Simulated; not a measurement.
## Converging the field response of a SrZrO3 (001), SrO faces film

Aim: a convergence study of the equivalent conductor thickness of a SrZrO3 (001), SrO faces film, with the cost of each setting.

Calculated with an electronic-structure code; plane-wave DFT, PBE, built-in PAW, in the first sound run; inputs show where later runs differ.

## Step 1: Starting point

The cell holds 12 atoms: 3 Sr, 7 O and 2 Zr. Cell: a = 4.100 Å, b = 4.100 Å, c = 26.200 Å, α = 90.0°, β = 90.0°, γ = 90.0°. It derives from SrZrO3 (perovskite SrZrO3). Vacuum lies along c.

As a file:

```cif
data_structure
_symmetry_space_group_name_H-M 'P 1'
_symmetry_Int_Tables_number 1
_cell_length_a 4.1000
_cell_length_b 4.1000
_cell_length_c 26.2000
_cell_angle_alpha 90.000
_cell_angle_beta 90.000
_cell_angle_gamma 90.000
_cell_volume 440.42
loop_
_atom_site_label
_atom_site_type_symbol
_atom_site_fract_x
_atom_site_fract_y
_atom_site_fract_z
_atom_site_occupancy
Sr1 Sr 0.00000 0.00000 0.34351 1
O2 O 0.50000 0.50000 0.34351 1
Zr3 Zr 0.50000 0.50000 0.42176 1
O4 O 0.00000 0.50000 0.42176 1
O5 O 0.50000 0.00000 0.42176 1
Sr6 Sr 0.00000 0.00000 0.50000 1
O7 O 0.50000 0.50000 0.50000 1
Zr8 Zr 0.50000 0.50000 0.57824 1
O9 O 0.00000 0.50000 0.57824 1
O10 O 0.50000 0.00000 0.57824 1
Sr11 Sr 0.00000 0.00000 0.65649 1
O12 O 0.50000 0.50000 0.65649 1
```

## Step 2: Single point, setting first choice

The first choice: the default cutoff of 420 eV, a 6×6×1 mesh, 18 Å of vacuum, 0.1 V/Å and a tight threshold. Each later run changes one input against this one; other functionals and files bring their own cutoffs.

The input, input.yaml:

```yaml
crystal:
  lattice:
    - [4.1, 0.0, 0.0]
    - [0.0, 4.1, 0.0]
    - [0.0, 0.0, 26.2]
  atoms:
    - { symbol: Sr, position: [0.0, 0.0, 0.3435114504] }
    - { symbol: O, position: [0.5, 0.5, 0.3435114504] }
    - { symbol: Zr, position: [0.5, 0.5, 0.4217557252] }
    - { symbol: O, position: [0.0, 0.5, 0.4217557252] }
    - { symbol: O, position: [0.5, 0.0, 0.4217557252] }
    - { symbol: Sr, position: [0.0, 0.0, 0.5] }
    - { symbol: O, position: [0.5, 0.5, 0.5] }
    - { symbol: Zr, position: [0.5, 0.5, 0.5782442748] }
    - { symbol: O, position: [0.0, 0.5, 0.5782442748] }
    - { symbol: O, position: [0.5, 0.0, 0.5782442748] }
    - { symbol: Sr, position: [0.0, 0.0, 0.6564885496] }
    - { symbol: O, position: [0.5, 0.5, 0.6564885496] }
kpoints:
  mp_grid: { grid: [6, 6, 1] }
hamiltonian:
  xc: pbe
scf:
  occupations: { method: fixed }
  convergence: { dr2_threshold: 1.0e-10 }
efield:
  axis: 3
  dipole_correction: true
  ramp_position: 0.97
  ramp_width: 0.06
  amplitude: 0.1
output:
  write_potential: true
  write_density: true
  volumetric_format: npy
```

Launch:

```sh
> dft run input.yaml --threads 2 --pin off --max-ram 3072MiB --backend cpu --events-out ev --progress --plain --runs-dir out
```

Numbers of over 12 decimals in the logs are rounded to 6 here.

Log:

```text
Engine: dft, aarch64-unknown-linux-gnu
Pseudopotentials: kind: paw
Pseudopotential: Sr, paw, valence charge 10, recommended cutoff 420 eV (normal), Sr.paw
Pseudopotential: O, paw, valence charge 6, recommended cutoff 420 eV (normal), O.paw
Pseudopotential: Zr, paw, valence charge 12, recommended cutoff 420 eV (normal), Zr.paw
Functional definition: PBE
  parameter kappa = 0.804
  parameter beta = 0.066725
  exchange = pbe_x(kappa = kappa, mu = beta*pi^2/3)
  correlation = pbe_c(beta = beta)
Crystal: 12 atoms, lattice volume = 440.422 Å³
Basis set: ecut = 420 eV, 8591 PW (Γ)
Bands: 60, of which v1, the nominal top of the filled ones, is band 48 counted from 1 (47 counted from 0)
Symmetry: 8 space group operations
k-points: 10 of 36
Non-local potential: Sr, projectors of the file, l = 0: 3, l = 1: 2, l = 2: 2
Non-local potential: O, projectors of the file, l = 0: 2, l = 1: 2, l = 2: 1
Non-local potential: Zr, projectors of the file, l = 0: 3, l = 1: 2, l = 2: 2, l = 3: 2
PAW form: soft (Blöchl's): semilocal exchange-correlation on the pseudo side does not see the compensation charge
PAW one-centre angular grid: Sr, 110 points (default); XC on 64 Gauss nodes
PAW one-centre angular grid: O, 110 points (default); XC on 64 Gauss nodes
PAW one-centre angular grid: Zr, 590 points (default); XC on 64 Gauss nodes
Initial density: superposition of atomic densities (neutral atoms: chi_scale 0, normalization atom, screened)
Initial wavefunctions: pseudopotential atomic-orbital guess
Functional: x = pbe(κ = 0.804, μ = 0.219515), c = pbe(β = 0.066725)
SCF iter   1: F=—  HF=-23007.488355 eV  |F-HF|=—  |Δ(HF+E_count)|=         —  Δρ=1.03e-1  dr2=5.67e1  ethr=3.10e-3  p=0.109 e·Å  D=4.46e-2 V/Å  ΔV_dip=-1.17 eV  dr2_dipole=2.23e-3  V_vac-E_F(+/−)=13.01/11.78 eV  ⟨swp⟩=6.8  Hψ=2526  notcnv=0  defer=87
efield: sawtooth ramp at fractional position 0.9700 (set: `efield.ramp_position`, or a place that a band, a saddle search or an elastic batch's reference lends), width 0.0600; the density the first Hamiltonian is built on has a dipole p = 0.109 e·Å; the dipole correction subtracts the counter field D = 4.46e-2 V/Å, which shifts the + side's vacuum level by -1.17 eV against the − side's; the planar-averaged density in the ramp window peaks in size at 1.6e-6 e/Å³
preconditioner: auto → Resta (q_TF=auto, 2.117 Å⁻¹)  ε∞=1.9  [insulator: Δε(μ)=5.966 eV  Ē_g=17.430 eV  n_scr=68 (ndim 8)  ℏωp=16.4 eV  f_vac=0.521  ε∞_Penn≈1.9  vacuum switching on, ρ_ref=2.2e-2 e/Å³]
SCF iter   2: F=—  HF=-22993.534957 eV  |F-HF|=—  |Δ(HF+E_count)|=    1.40e1  Δρ=6.57e-2  dr2=1.17e1  ethr=3.10e-3  p=0.076 e·Å  D=3.13e-2 V/Å  ΔV_dip=-0.82 eV  dr2_dipole=1.58e-3  V_vac-E_F(+/−)=5.25/3.68 eV  ⟨swp⟩=4.8  Hψ=1632  notcnv=0  defer=96  κ⁻¹=1.0e0(r=1)
SCF iter   3: F=—  HF=-22991.079949 eV  |F-HF|=—  |Δ(HF+E_count)|=    2.46e0  Δρ=1.58e-2  dr2=1.39e0  ethr=3.10e-3  p=0.095 e·Å  D=3.89e-2 V/Å  ΔV_dip=-1.02 eV  dr2_dipole=5.79e-4  V_vac-E_F(+/−)=5.33/3.96 eV  ⟨swp⟩=3.7  Hψ=1231  notcnv=0  defer=89  κ⁻¹=1.7e-2(r=2)
SCF iter   4: F=—  HF=-22990.834788 eV  |F-HF|=—  |Δ(HF+E_count)|=   2.45e-1  Δρ=1.02e-2  dr2=3.30e-1  ethr=1.44e-3  p=0.080 e·Å  D=3.30e-2 V/Å  ΔV_dip=-0.87 eV  dr2_dipole=1.13e-4  V_vac-E_F(+/−)=4.55/3.02 eV  ⟨swp⟩=3.6  Hψ=886  notcnv=0  defer=95  κ⁻¹=7.4e-3(r=3)
SCF iter   5: F=—  HF=-22990.789374 eV  |F-HF|=—  |Δ(HF+E_count)|=   4.54e-2  Δρ=2.94e-3  dr2=2.33e-2  ethr=3.43e-4  p=0.083 e·Å  D=3.42e-2 V/Å  ΔV_dip=-0.90 eV  dr2_dipole=3.45e-5  V_vac-E_F(+/−)=3.98/2.48 eV  ⟨swp⟩=3.6  Hψ=871  notcnv=0  defer=98  κ⁻¹=8.0e-4(r=4)
SCF iter   6: F=—  HF=-22990.793012 eV  |F-HF|=—  |Δ(HF+E_count)|=   3.64e-3  Δρ=8.57e-4  dr2=3.27e-3  ethr=2.43e-5  p=0.089 e·Å  D=3.64e-2 V/Å  ΔV_dip=-0.95 eV  dr2_dipole=1.58e-5  V_vac-E_F(+/−)=4.01/2.57 eV  ⟨swp⟩=3.7  Hψ=1018  notcnv=0  defer=99  κ⁻¹=3.0e-5(r=5)
SCF iter   7: F=—  HF=-22990.793926 eV  |F-HF|=—  |Δ(HF+E_count)|=   9.14e-4  Δρ=4.75e-4  dr2=9.14e-4  ethr=3.41e-6  p=0.086 e·Å  D=3.53e-2 V/Å  ΔV_dip=-0.92 eV  dr2_dipole=6.75e-6  V_vac-E_F(+/−)=3.93/2.46 eV  ⟨swp⟩=3.8  Hψ=951  notcnv=0  defer=100  κ⁻¹=1.2e-5(r=6)
SCF iter   8: F=—  HF=-22990.794013 eV  |F-HF|=—  |Δ(HF+E_count)|=   8.75e-5  Δρ=1.52e-4  dr2=1.19e-4  ethr=9.52e-7  p=0.087 e·Å  D=3.56e-2 V/Å  ΔV_dip=-0.93 eV  dr2_dipole=8.44e-7  V_vac-E_F(+/−)=3.95/2.48 eV  ⟨swp⟩=2.0  Hψ=767  notcnv=0  defer=100  κ⁻¹=7.7e-7(r=7)
SCF iter   9: F=—  HF=-22990.794024 eV  |F-HF|=—  |Δ(HF+E_count)|=   1.08e-5  Δρ=6.65e-5  dr2=2.36e-5  ethr=1.24e-7  p=0.087 e·Å  D=3.59e-2 V/Å  ΔV_dip=-0.94 eV  dr2_dipole=2.00e-7  V_vac-E_F(+/−)=3.97/2.51 eV  ⟨swp⟩=2.0  Hψ=805  notcnv=0  defer=96  κ⁻¹=1.9e-7(r=8)
SCF iter  10: F=—  HF=-22990.794026 eV  |F-HF|=—  |Δ(HF+E_count)|=   1.62e-6  Δρ=2.00e-5  dr2=1.33e-6  ethr=2.46e-8  p=0.087 e·Å  D=3.58e-2 V/Å  ΔV_dip=-0.94 eV  dr2_dipole=2.58e-10  V_vac-E_F(+/−)=3.96/2.50 eV  ⟨swp⟩=2.0  Hψ=781  notcnv=0  defer=91  κ⁻¹=9.0e-8(r=8)
SCF iter  11: F=—  HF=-22990.794360 eV  |F-HF|=—  |Δ(HF+E_count)|=   3.34e-4  Δρ=3.34e-6  dr2=3.45e-8  ethr=1.38e-9  p=0.087 e·Å  D=3.58e-2 V/Å  ΔV_dip=-0.94 eV  dr2_dipole=1.43e-9  V_vac-E_F(+/−)=3.96/2.50 eV  ⟨swp⟩=2.0  Hψ=968  notcnv=0  defer=88  κ⁻¹=7.0e-8(r=8)
SCF iter  12: F=—  HF=-22990.794360 eV  |F-HF|=—  |Δ(HF+E_count)|=   4.22e-8  Δρ=1.87e-6  dr2=9.36e-9  ethr=3.59e-11  p=0.087 e·Å  D=3.58e-2 V/Å  ΔV_dip=-0.94 eV  dr2_dipole=1.50e-10  V_vac-E_F(+/−)=3.96/2.50 eV  ⟨swp⟩=2.3  Hψ=1023  notcnv=0  defer=88  κ⁻¹=3.8e-8(r=8)
SCF iter  13: F=—  HF=-22990.794360 eV  |F-HF|=—  |Δ(HF+E_count)|=   1.46e-8  Δρ=7.02e-7  dr2=1.73e-9  ethr=9.75e-12  p=0.087 e·Å  D=3.58e-2 V/Å  ΔV_dip=-0.94 eV  dr2_dipole=1.28e-10  V_vac-E_F(+/−)=3.96/2.50 eV  ⟨swp⟩=2.0  Hψ=917  notcnv=0  defer=88  κ⁻¹=2.6e-7(r=8)
SCF iter  14: F=—  HF=-22990.794360 eV  |F-HF|=—  |Δ(HF+E_count)|=   1.60e-9  Δρ=2.85e-7  dr2=2.62e-10  ethr=1.80e-12  p=0.087 e·Å  D=3.58e-2 V/Å  ΔV_dip=-0.94 eV  dr2_dipole=3.61e-13  V_vac-E_F(+/−)=3.96/2.50 eV  ⟨swp⟩=2.1  Hψ=860  notcnv=0  defer=88  κ⁻¹=1.4e-7(r=8)
SCF iter  15: F=-22990.794360 eV  HF=-22990.794360 eV  |F-HF|=6.55e-11  |Δ(HF+E_count)|=  5.09e-11  Δρ=1.34e-7  dr2=4.15e-11  ethr=1.00e-12  p=0.087 e·Å  D=3.58e-2 V/Å  ΔV_dip=-0.94 eV  dr2_dipole=3.34e-14  V_vac-E_F(+/−)=3.96/2.50 eV  ⟨swp⟩=25.8  Hψ=4115  notcnv=0
SCF 1 converged in 15 iterations: F = -22990.794360 eV  dr2 = 4.15e-11
  greatest PAW one-centre occupation: 0.995 electrons in one spin orbital (limit 2), on the Zr atom at site 7 (counted from 0), in its partial waves of l = 0
WARN: The output density's exchange-correlation potential varies sharply where the density is thin. Do not read a vacuum level from v_tot or v_xc, or from such a field of the output density. On a cell that repeats whose density bears no net charge and no dipole along the vacuum's axis use v_es (v_loc + v_h of the components); under efield.dipole_correction with no amplitude use v_es + v_field, which holds any externa [...]
SCF converged after 15 iterations
Stability not checked: this state was not tested for a lower state beside it, because the mixer in use, unlike msr1, does not test its closes by its own steps (another_mixer; see scf.mixing.algorithm and scf.lower_state_search)
Free energy (F): -22990.794360 eV
Harris-Foulkes:  -22990.794360 eV  (|F-HF|=6.55e-11)
Internal energy: -22990.794360 eV  (E = F + TS)
E sigma→0 (E₀):  -22990.794360 eV
Fermi energy:    1.657214 eV
Dipole field:    D = 0.035827 V/Å  (p = 0.087199 e·Å, saw-weighted, corrected)
Work function:   not extracted (applied field tilts the vacuum); planar V_es + V_field profile in the machine report
Levels:          The Fermi level and band energies are counted from a zero that moves with the ramp; work functions are not
--- Per-component energies (eV) ---
  E_band       = -1105.843694
  E_kinetic    = 2638.988364
  E_local      = -91301.333762  (includes V_loc(G=0)·N_el)
  E_nonlocal   = 1090.428397
  E_hartree    = 44266.226095
  E_xc         = -1368.801957
  E_vxc        = -1538.564692  (∫ρ·V_xc dr)
  E_paw        = -15094.898617  (= ΣΔE_a)
  E_vpaw       = -527.826050  (= ΣTr[D̂ρ^β])
  E_aug_tail   = 0.017252  (compensation charges beyond the density's cutoff)
  E_efield     = -0.007158  (sawtooth field / dipole correction)
  E_vefield    = -0.005596  (∫n·V_field dr)
  E_ewald      = 36778.587026
  E_smearing   = -0.000000  (= −TS)
  E_closure    = -0.000000  (closes the sum)
  Σ components = -22990.794360   (vs F -22990.794360, Δ=0.00e0)
--- Band table (eV; the first three rows and the last of 10) ---
  k-point 0: bands = [... 44 lower, 1.3523, 1.3523, 1.4928, 1.4928, 3.5835, 4.0367, 4.7535, 5.2491, ... 8 higher]
  k-point 1: bands = [... 44 lower, 1.0781, 1.2716, 1.4370, 1.4633, 3.8103, 4.2598, 5.0052, 5.8657, ... 8 higher]
  k-point 2: bands = [... 44 lower, 1.1769, 1.3651, 1.4329, 1.4886, 4.4510, 4.8838, 5.7231, 6.1576, ... 8 higher]
  k-point 9: bands = [... 44 lower, 1.5674, 1.5791, 1.5791, 1.6572, 6.3181, 6.3181, 6.5531, 6.5531, ... 8 higher]
```

Run time: 20 s. Hardware: 2 threads of Arm Neoverse V2, shared host; peak memory 0.72 GiB.

Numbers from this step:

- gap on the k-mesh: 1.926 eV
- dipole along the normal: 0.08720 e·Å
- equivalent conductor thickness p/(ε₀AE): 9.387 Å

Running mean over 4.1 Å of the planar mean, with the applied field; the ramp of the sawtooth is left out. Table of electron's electrostatic potential energy less the highest filled level by z:

```
z (Å)  electron's electrostatic potential energy less the highest filled level (eV)
  3.5                                                                          2.77
  4.0                                                                          2.82
  4.5                                                                          2.87
  5.0                                                                          2.90
  5.5                                                                          2.91
  6.0                                                                          2.82
  6.5                                                                          2.23
  7.0                                                                         0.449
  7.5                                                                         -1.13
  8.0                                                                         -1.61
  8.5                                                                         -2.18
  9.0                                                                         -3.81
  9.5                                                                         -5.43
 10.0                                                                         -5.91
 10.5                                                                         -5.94
 11.0                                                                         -5.91
 11.5                                                                         -5.88
 12.0                                                                         -5.86
 12.5                                                                         -5.84
 13.0                                                                         -5.83
 13.5                                                                         -5.82
 14.0                                                                         -5.82
 14.5                                                                         -5.81
 15.0                                                                         -5.82
 15.5                                                                         -5.84
 16.0                                                                         -5.83
 16.5                                                                         -5.60
 17.0                                                                         -4.42
 17.5                                                                         -2.53
 18.0                                                                         -1.53
 18.5                                                                         -1.13
 19.0                                                                       -1.6e-4
 19.5                                                                          2.04
 20.0                                                                          3.16
 20.5                                                                          3.45
 21.0                                                                          3.56
 21.5                                                                          3.63
 22.0                                                                          3.68
 22.5                                                                          3.73
 23.0                                                                          3.79
```

The dipole corresponds to a conductor 9.387 Å thick.

## Step 3: Single point, box 26.2 Å

input.yaml, as its differences from that of step 2:

```diff
@@ -31,2 +31,4 @@
   amplitude: 0.1
+basis:
+  ecutwfc: "250 eV"
 output:
```

Log:

```text
Warning: basis.ecutwfc = 250 eV is below the records' recommended 420 eV, and the density's cutoff is lower with it unless basis.ecutrho_ratio is high enough to keep the records' density cutoff: compare with a run at a higher cutoff
[...]
Crystal: 12 atoms, lattice volume = 440.422 Å³
Basis set: ecut = 250 eV, 3987 PW (Γ)
[...]
k-point 0: bands = [... 44 lower, 1.2663, 1.2697, 1.3866, 1.3866, 3.5331, 3.9918, 4.5331, 5.2059, ... 8 higher]
  k-point 1: bands = [... 44 lower, 1.0453, 1.1846, 1.3371, 1.3980, 3.7634, 4.2187, 4.7848, 5.7824, ... 8 higher]
  k-point 2: bands = [... 44 lower, 1.1260, 1.2947, 1.3967, 1.4556, 4.4137, 4.8523, 5.5077, 6.1202, ... 8 higher]
  k-point 9: bands = [... 44 lower, 1.5328, 1.5673, 1.5673, 1.6329, 6.2977, 6.2977, 6.5319, 6.5319, ... 8 higher]
[key lines of the parts left out:]
SCF converged after 15 iterations
Free energy (F): -22977.872022 eV
Fermi energy:    1.632916 eV
Dipole field:    D = 0.035847 V/Å  (p = 0.087250 e·Å, saw-weighted, corrected)
```

Wall time 8.7 s (2 threads); peak memory 0.46 GiB.

The dipole corresponds to a conductor 9.392 Å thick, +0.06 % from the first choice, at 0.43 times its CPU time.

## Step 4: Run, box 26.2 Å

input.yaml, as its differences from that of step 3:

```diff
@@ -32,3 +32,3 @@
 basis:
-  ecutwfc: "250 eV"
+  ecutwfc: "330 eV"
 output:
```

Log:

```text
[...]
Crystal: 12 atoms, lattice volume = 440.422 Å³
Basis set: ecut = 330 eV, 5973 PW (Γ)
Bands: 60, of which v1, the nominal top of the filled ones, is band 48 counted from 1 (47 counted from 0)
Symmetry: 8 space group operations
k-points: 10 of 36
[...]
k-point 0: bands = [... 44 lower, 1.3591, 1.3591, 1.4956, 1.4956, 3.5837, 4.0361, 4.7002, 5.2407, ... 8 higher]
  k-point 1: bands = [... 44 lower, 1.0765, 1.2802, 1.4422, 1.4648, 3.8112, 4.2598, 4.9517, 5.8578, ... 8 higher]
  k-point 2: bands = [... 44 lower, 1.1845, 1.3719, 1.4290, 1.4895, 4.4520, 4.8836, 5.6712, 6.1494, ... 8 higher]
  k-point 9: bands = [... 44 lower, 1.5595, 1.5710, 1.5710, 1.6493, 6.3157, 6.3157, 6.5499, 6.5499, ... 8 higher]
[key lines of the parts left out:]
SCF converged after 15 iterations
Free energy (F): -22989.490540 eV
Fermi energy:    1.649299 eV
Dipole field:    D = 0.035860 V/Å  (p = 0.087280 e·Å, saw-weighted, corrected)
```

Elapsed: 14 s, on 2 threads; peak memory 0.57 GiB.

The dipole corresponds to a conductor 9.395 Å thick, +0.09 % from the first choice, at 0.68 times its CPU time.

## Step 5: Single point, box 26.2 Å (run 2)

input.yaml, as its differences from that of step 4:

```diff
@@ -32,3 +32,3 @@
 basis:
-  ecutwfc: "330 eV"
+  ecutwfc: "600 eV"
 output:
```

Log:

```text
[...]
Crystal: 12 atoms, lattice volume = 440.422 Å³
Basis set: ecut = 600 eV, 14725 PW (Γ)
Bands: 60, of which v1, the nominal top of the filled ones, is band 48 counted from 1 (47 counted from 0)
Symmetry: 8 space group operations
k-points: 10 of 36
[...]
k-point 0: bands = [... 44 lower, 1.3522, 1.3522, 1.4929, 1.4929, 3.5856, 4.0384, 4.7642, 5.2492, ... 8 higher]
  k-point 1: bands = [... 44 lower, 1.0782, 1.2714, 1.4370, 1.4637, 3.8124, 4.2615, 5.0160, 5.8659, ... 8 higher]
  k-point 2: bands = [... 44 lower, 1.1766, 1.3649, 1.4331, 1.4890, 4.4530, 4.8855, 5.7335, 6.1577, ... 8 higher]
  k-point 9: bands = [... 44 lower, 1.5678, 1.5794, 1.5794, 1.6575, 6.3186, 6.3186, 6.5535, 6.5535, ... 8 higher]
[key lines of the parts left out:]
SCF converged after 15 iterations
Free energy (F): -22990.836693 eV
Fermi energy:    1.657549 eV
Dipole field:    D = 0.035827 V/Å  (p = 0.087201 e·Å, saw-weighted, corrected)
```

The job ended after 35 s (2 threads; peak memory 1.1 GiB).

The dipole corresponds to a conductor 9.387 Å thick, +0.00 % from the first choice, at 1.7 times its CPU time.

## Step 6: Single point, box 26.2 Å (run 3)

input.yaml, as its differences from that of step 5:

```diff
@@ -19,3 +19,3 @@
 kpoints:
-  mp_grid: { grid: [6, 6, 1] }
+  mp_grid: { grid: [1, 1, 1] }
 hamiltonian:
@@ -31,4 +31,2 @@
   amplitude: 0.1
-basis:
-  ecutwfc: "600 eV"
 output:
```

Log:

```text
[...]
Crystal: 12 atoms, lattice volume = 440.422 Å³
Basis set: ecut = 420 eV, 8591 PW (Γ)
Bands: 60, of which v1, the nominal top of the filled ones, is band 48 counted from 1 (47 counted from 0)
Symmetry: 8 space group operations
k-points: 1
[...]
Internal energy: -22972.105782 eV  (E = F + TS)
E sigma→0 (E₀):  -22972.105782 eV
Fermi energy:    1.978908 eV
Dipole field:    D = 0.043427 V/Å  (p = 0.105699 e·Å, saw-weighted, corrected)
Work function:   not extracted (applied field tilts the vacuum); planar V_es + V_field profile in the machine report
[...]
--- Band table (eV) ---
  k-point 0: bands = [... 44 lower, 1.9037, 1.9037, 1.9789, 1.9789, 3.4887, 3.8023, 4.5130, 4.6980, ... 8 higher]
[key lines of the parts left out:]
SCF converged after 17 iterations
Free energy (F): -22972.105782 eV
```

Elapsed: 2 s, on 2 threads; peak memory 0.41 GiB; 3.6 s of CPU time.

The dipole corresponds to a conductor 11.378 Å thick, +21.22 % from the first choice, at 0.092 times its CPU time.

(Part 1 of 3 ends here.)

[Logs are printed without paths, hosts, clocks, repeated set-up lines and the standing remarks that a program may print on its own settings, such as how far it seeks lower states.]

[Hosts, paths, dates, database ids (printed as entryN), source tags and the programs' standing remarks are cut or masked in the printed files.]

[Maps of the electrostatic potential energy from the program leave out the sawtooth potential of an applied field or a dipole correction, so their vacuum need not be flat; planar profiles and work functions include it.]
